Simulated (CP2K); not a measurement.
# Inner-shell spectrum of ethylene sulfite

Wanted: line positions and strengths at the S L₂,₃ edge of ethylene sulfite.

Program: CP2K 2026.2. Level of theory: linear-response TDDFT with core-valence separation, all-electron GAPW. Results are calculated unless marked as measured.

This is a report of a sequence of runs, with most program output left out.

## (1) Starting point

Bond lengths: O1–S2 1.498 Å, S2–O3 1.619 Å, O3–C4 1.423 Å, C4–C5 1.507 Å, S2–O6 1.618 Å, C5–O6 1.423 Å, C4–H7 1.096 Å, C4–H8 1.093 Å, C5–H9 1.096 Å, C5–H10 1.093 Å. Angles: O1–S2–O3 106.6°, O1–S2–O6 106.8°, O3–S2–O6 96.5°, S2–O3–C4 109.5°, O3–C4–C5 104.4°, O3–C4–H7 108.5°, O3–C4–H8 110.4°, C5–C4–H7 111.8°, C5–C4–H8 112.4°, H7–C4–H8 109.1°, C4–C5–O6 104.0°, C4–C5–H9 112.0°, C4–C5–H10 112.4°, O6–C5–H9 108.7°.

## (2) Geometry

The start structure is a rough guess, built from the bonding pattern.

File run.inp:

```
&GLOBAL
  PROJECT mol
  RUN_TYPE GEO_OPT
  PRINT_LEVEL LOW
  PREFERRED_DIAG_LIBRARY SCALAPACK
&END GLOBAL
&MOTION
  &GEO_OPT
    OPTIMIZER BFGS
    MAX_ITER 60
    MAX_FORCE 6.0E-4
    MAX_DR 6.0E-3
    RMS_DR 3.0E-3
  &END GEO_OPT
&END MOTION
&FORCE_EVAL
  &DFT
    BASIS_SET_FILE_NAME BASIS_MOLOPT_UZH
    POTENTIAL_FILE_NAME POTENTIAL_UZH
    CHARGE 0
    &MGRID
      CUTOFF 320
      REL_CUTOFF 40
    &END MGRID
    &SCF
      EPS_SCF 1.0E-6
      MAX_SCF 60
    &END SCF
    &XC
      &XC_FUNCTIONAL PBE
      &END XC_FUNCTIONAL
    &END XC
  &END DFT
  &SUBSYS
    &CELL
      ABC 12 12 12
      PERIODIC XYZ
    &END CELL
    &TOPOLOGY
      &CENTER_COORDINATES
      &END CENTER_COORDINATES
    &END TOPOLOGY
    &COORD
      O     2.650500    0.145600   -0.284800
      S     1.441200   -0.532800   -0.851500
      O     0.639100   -1.172000    0.400600
      C    -0.673300   -0.624900    0.453600
      C    -0.518300    0.776600   -0.079400
      O     0.365500    0.629200   -1.184800
      H    -1.328700   -1.231900   -0.181500
      H    -1.052300   -0.641400    1.479000
      H    -0.054600    1.445700    0.654700
      H    -1.469200    1.206000   -0.405900
    &END COORD
    &KIND O
      BASIS_SET TZV2P-MOLOPT-PBE-GTH-q6
      POTENTIAL GTH-PBE-q6
    &END KIND
    &KIND S
      BASIS_SET TZV2P-MOLOPT-PBE-GTH-q6
      POTENTIAL GTH-PBE-q6
    &END KIND
    &KIND C
      BASIS_SET TZV2P-MOLOPT-PBE-GTH-q4
      POTENTIAL GTH-PBE-q4
    &END KIND
    &KIND H
      BASIS_SET TZV2P-MOLOPT-PBE-GTH-q1
      POTENTIAL GTH-PBE-q1
    &END KIND
  &END SUBSYS
&END FORCE_EVAL
```

Command:

```console
$ OMP_NUM_THREADS=2 cp2k.psmp -i run.inp -o run.out
```

The job ended after 13 min (2 threads of Arm Neoverse V1, shared host; peak memory 1 GiB; 22 min of CPU time).

The optimisation converged. Bond lengths (Å): O1–S2 1.458, S2–O3 1.674, S2–O6 1.664, O3–C4 1.456, C4–C5 1.523, C5–O6 1.459, C–H 1.095 to 1.099.

## (3) S L₂,₃ edge, PBEh(45%), aug-cc-pVDZ

One atom of each bonding pattern is excited: S2 (bonded to 3 O).

File run.inp:

```
&GLOBAL
  PROJECT mol
  RUN_TYPE ENERGY
  PRINT_LEVEL LOW
  PREFERRED_DIAG_LIBRARY SCALAPACK
&END GLOBAL
&FORCE_EVAL
  &DFT
    BASIS_SET_FILE_NAME EMSL_BASIS_SETS
    POTENTIAL_FILE_NAME POTENTIAL
    AUTO_BASIS RI_XAS MEDIUM
    CHARGE 0
    &MGRID
      CUTOFF 300
      REL_CUTOFF 50
      NGRIDS 5
    &END MGRID
    &QS
      METHOD GAPW
    &END QS
    &POISSON
      PERIODIC NONE
      PSOLVER WAVELET
    &END POISSON
    &SCF
      SCF_GUESS ATOMIC
      EPS_SCF 1.0E-07
      MAX_SCF 60
    &END SCF
    &RELATIVISTIC
      METHOD ZORA
      ZORA_TYPE MP
      TRANSFORMATION ATOM
    &END RELATIVISTIC
    &XC
      &XC_FUNCTIONAL
        &HYB_GGA_XC_PBEH
          _BETA 0.45
        &END HYB_GGA_XC_PBEH
      &END XC_FUNCTIONAL
      &HF
        FRACTION 0.45
        &MEMORY
          MAX_MEMORY 3600
        &END MEMORY
      &END HF
    &END XC
    &XAS_TDP
      &DONOR_STATES
        DEFINE_EXCITED BY_INDEX
        ATOM_LIST 2
        STATE_TYPES 2p
        N_SEARCH 10
        LOCALIZE
      &END DONOR_STATES
      TAMM_DANCOFF T
      N_EXCITED 16
      EXCITATIONS RCS_SINGLET
      EXCITATIONS RCS_TRIPLET
      SOC
      GRID S 150 200
      &KERNEL
        RI_REGION 3
        &XC_FUNCTIONAL
          &HYB_GGA_XC_PBEH
            _BETA 0.45
          &END HYB_GGA_XC_PBEH
        &END XC_FUNCTIONAL
        &EXACT_EXCHANGE
          FRACTION 0.45
        &END EXACT_EXCHANGE
      &END KERNEL
    &END XAS_TDP
    &LOCALIZE
    &END LOCALIZE
  &END DFT
  &SUBSYS
    &CELL
      ABC 13 13 13
      PERIODIC NONE
    &END CELL
    &TOPOLOGY
      &CENTER_COORDINATES
      &END CENTER_COORDINATES
    &END TOPOLOGY
    &COORD
      O     2.541262   -0.002134   -0.369723
      S     1.403648   -0.674344   -0.985846
      O     0.494504   -1.337434    0.253311
      C    -0.668349   -0.530255    0.593560
      C    -0.470360    0.801688   -0.118477
      O     0.226127    0.443840   -1.349163
      H    -1.565294   -1.058823    0.242420
      H    -0.697669   -0.423432    1.685114
      H     0.146645    1.501235    0.462469
      H    -1.410515    1.279660   -0.413664
    &END COORD
    &KIND O
      BASIS_SET aug-cc-pVDZ
      POTENTIAL ALL
    &END KIND
    &KIND S
      BASIS_SET aug-cc-pVDZ
      POTENTIAL ALL
    &END KIND
    &KIND C
      BASIS_SET aug-cc-pVDZ
      POTENTIAL ALL
    &END KIND
    &KIND H
      BASIS_SET aug-cc-pVDZ
      POTENTIAL ALL
    &END KIND
  &END SUBSYS
&END FORCE_EVAL
```

The job ended after 83 s (2 threads; peak memory 1.8 GiB).

178 basis functions. The leading line of an atom is its first one with 35 % of the strongest within 2.5 eV of its lowest line over the strength cut. The first lines with a strength over 0.0003, states within 0.01 eV together:

```
              atom  energy (eV)  states  strength, one atom
S2 (bonded to 3 O)       166.22       2              0.0010
                         166.55       1              0.0009
                         167.26       1              0.0005
                         167.29       1              0.0005
                         167.68       1              0.0022
                         167.98       1              0.0007
                         168.27       1              0.0037
```

Broadened with Gaussians of full width 0.5 eV, alike atoms added (oscillator strength per eV; rows of zeros left out):

```
E (eV)    sum
166.00  0.001
166.25  0.003
166.50  0.002
166.75  0.001
167.00  0.001
167.25  0.002
167.50  0.004
167.75  0.005
168.00  0.006
168.25  0.008
168.50  0.005
168.75  0.002
169.00  0.003
169.25  0.008
169.50  0.015
169.75  0.018
170.00  0.011
170.25  0.004
170.50  0.006
170.75  0.017
171.00  0.020
171.25  0.010
171.50  0.006
171.75  0.006
172.00  0.004
172.25  0.003
172.50  0.003
172.75  0.004
173.00  0.004
173.25  0.003
173.50  0.003
173.75  0.004
174.00  0.004
174.25  0.002
174.50  0.001
174.75  0.002
```

## (4) GW2X correction, S L₂,₃ edge

Changed: GW2X switched on. The orbitals of the earlier run with this functional and basis are copied in, so most of the SCF is skipped.

run.inp: that of step 3 with these lines changed.

```diff
@@ -25,3 +25,3 @@
     &SCF
-      SCF_GUESS ATOMIC
+      SCF_GUESS RESTART
       EPS_SCF 1.0E-07
@@ -72,2 +72,4 @@
       &END KERNEL
+      &GW2X
+      &END GW2X
     &END XAS_TDP
```

Wall time 30 s (2 threads); peak memory 1.9 GiB; 50 s of CPU time.

The closing ENERGY line (-701.904 Ha) differs from the SCF total energy (-703.816 Ha); it is printed after the GW2X step and isn't used here.

The lowest line over the strength cut lies at 169.80 eV, against 166.22 eV (PBEh(45%), aug-cc-pVDZ).

Core ionisation energies at this level: S2 175.73/175.80/176.91 eV; the 2p½ level lies 1.14 eV above the 2p3/2 pair.

## (5) Another functional, S L₂,₃ edge

Changed: functional from PBEh(45%) to PBE0.

run.inp: that of step 3 with these lines changed.

```diff
@@ -37,3 +37,2 @@
         &HYB_GGA_XC_PBEH
-          _BETA 0.45
         &END HYB_GGA_XC_PBEH
@@ -41,3 +40,3 @@
       &HF
-        FRACTION 0.45
+        FRACTION 0.25
         &MEMORY
@@ -65,3 +64,2 @@
           &HYB_GGA_XC_PBEH
-            _BETA 0.45
           &END HYB_GGA_XC_PBEH
@@ -69,3 +67,3 @@
         &EXACT_EXCHANGE
-          FRACTION 0.45
+          FRACTION 0.25
         &END EXACT_EXCHANGE
```

Wall time 73 s (2 threads); peak memory 1.8 GiB; 2.1 min of CPU time.

The lowest line over the strength cut lies at 162.64 eV, against 166.22 eV (PBEh(45%), aug-cc-pVDZ).

## (6) Another basis, S L₂,₃ edge

Changed: basis from aug-cc-pVDZ to pc-1.

run.inp: that of step 3 with these lines changed.

```diff
@@ -98,3 +98,3 @@
     &KIND O
-      BASIS_SET aug-cc-pVDZ
+      BASIS_SET pc-1
       POTENTIAL ALL
@@ -102,3 +102,3 @@
     &KIND S
-      BASIS_SET aug-cc-pVDZ
+      BASIS_SET pc-1
       POTENTIAL ALL
@@ -106,3 +106,3 @@
     &KIND C
-      BASIS_SET aug-cc-pVDZ
+      BASIS_SET pc-1
       POTENTIAL ALL
@@ -110,3 +110,3 @@
     &KIND H
-      BASIS_SET aug-cc-pVDZ
+      BASIS_SET pc-1
       POTENTIAL ALL
```

Elapsed: 52 s, on 2 threads; peak memory 1.2 GiB.

The lowest line over the strength cut lies at 165.57 eV, against 166.22 eV (PBEh(45%), aug-cc-pVDZ).

```
              atom  energy (eV)  states  strength, one atom
S2 (bonded to 3 O)       165.57       2              0.0012
                         165.90       1              0.0010
                         166.61       1              0.0006
                         166.66       1              0.0006
```

## (7) The S L₂,₃ edge level by level

```
           level  exact exchange (%)  S2 (eV)
            PBE0                  25    162.7
       PBEh(45%)                  45    166.4
PBEh(45%) + GW2X                  45    170.0
```

First maxima of the broadened partial spectra.

## (8) What came out

| Property | Result |
| --- | --- |
| S L₂,₃ edge, leading lines, PBEh(45%) + GW2X | S2 171.25 eV |

What this shows: Lines are vertical, at one geometry, with no vibrational structure. GW2X ionisation energies and lines can be off by 1 to 2 eV either way, and a good line position may hide errors that cancel. Rydberg lines, and the discretised continuum above threshold, depend on the basis and the box.

[Logs are printed without paths, hosts, clocks, repeated set-up lines and the standing remarks that a program may print on its own settings, such as how far it seeks lower states.]

[Hosts, paths, dates, database ids (printed as entryN), source tags and the programs' standing remarks are cut or masked in the printed files.]
